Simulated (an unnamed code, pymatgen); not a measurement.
## Indexing a powder pattern

The list is the powder pattern of one crystalline phase, taken with X-rays of λ = 0.5 Å. It contains Sc and Na. Its calculated density is 1.46 g/cm³.

Calculated pattern (pymatgen): kinematic powder X-ray diffraction, neutral independent atoms without anomalous dispersion, Lorentz-polarisation factor of an unpolarised beam without monochromator, no thermal factor. Listed are lines of intensity 1 or more between 2° and 30°.

2θ in degrees (relative intensity): 6.185 (7.3), 7.143 (3.8), 10.108 (100), 11.859 (3.7), 12.388 (1.1), 14.314 (19), 15.606 (1.6), 16.014 (1.5), 17.554 (40), 18.628 (1.2), 20.296 (12), 21.237 (1.2), 22.722 (16), 24.924 (3.7), 26.957 (16), 28.857 (1.5)

Find the lattice, the cell and the symmetry.

Take 1/d² = (2 sin θ/λ)² for each line. The values are whole multiples N of one number, 0.015522 Å⁻², so the metric is cubic with N = h² + k² + l².

```
2θ (°)  1/d² (Å⁻²)   N       hkl  a = d√N (Å)
 6.185     0.04657   3       111       8.0265
 7.143     0.06209   4       200       8.0264
10.108     0.12417   8       220       8.0267
11.859     0.17075  11       311       8.0263
12.388     0.18626  12       222       8.0265
14.314     0.24836  16       400       8.0264
15.606     0.29492  19       331       8.0264
16.014     0.31045  20       420       8.0264
17.554     0.37254  24       422       8.0264
18.628     0.41910  27  511, 333       8.0264
20.296     0.49669  32       440       8.0266
21.237     0.54328  35       531       8.0264
22.722     0.62088  40       620       8.0265
24.924     0.74506  48       444       8.0265
26.957     0.86922  56       642       8.0265
28.857     0.99338  64       800       8.0266
```

Cell: a = 8.0265 Å; volume 517.1 Å³.

All indices obey h, k, l all odd or all even, so the lattice is face-centred (F). The space group sets no further condition on zones or rows. Absences alone leave F23, Fm-3, F432, F-43m and Fm-3m; intensities must choose among them.

The cell's mass is ρV/1.6605 = 456 u, which 4 × Na3Sc (113.93 u each) matches.

Structure used (Na3Sc, Fm-3m (no. 225)):

| site | atom | x | y | z |
| --- | --- | --- | --- | --- |
| 4a | Sc | 0 | 0 | 0 |
| 4b | Na | 1/2 | 0 | 0 |
| 8c | Na | 1/4 | 1/4 | 3/4 |

The structure is made up (other elements in a known structure type) and was relaxed with DFT (PBE) in that symmetry; it need not be stable.

Wall times of the underlying runs (Na3Sc), all on 4 threads of Intel Xeon Platinum 8488C (Sapphire Rapids), shared host:

| program | run | level | atoms | k-mesh | cutoff | wall time |
| --- | --- | --- | --- | --- | --- | --- |
| pymatgen | X-ray powder pattern | – | – | – | – | 1.3 s |
| unnamed code | cell relaxation | PBE | 4 | 6×6×6 | 420 eV | 3.8 s |

[Logs are printed without paths, hosts, clocks, repeated set-up lines and the standing remarks that a program may print on its own settings, such as how far it seeks lower states.]

[A formula made up here can match a known compound.]
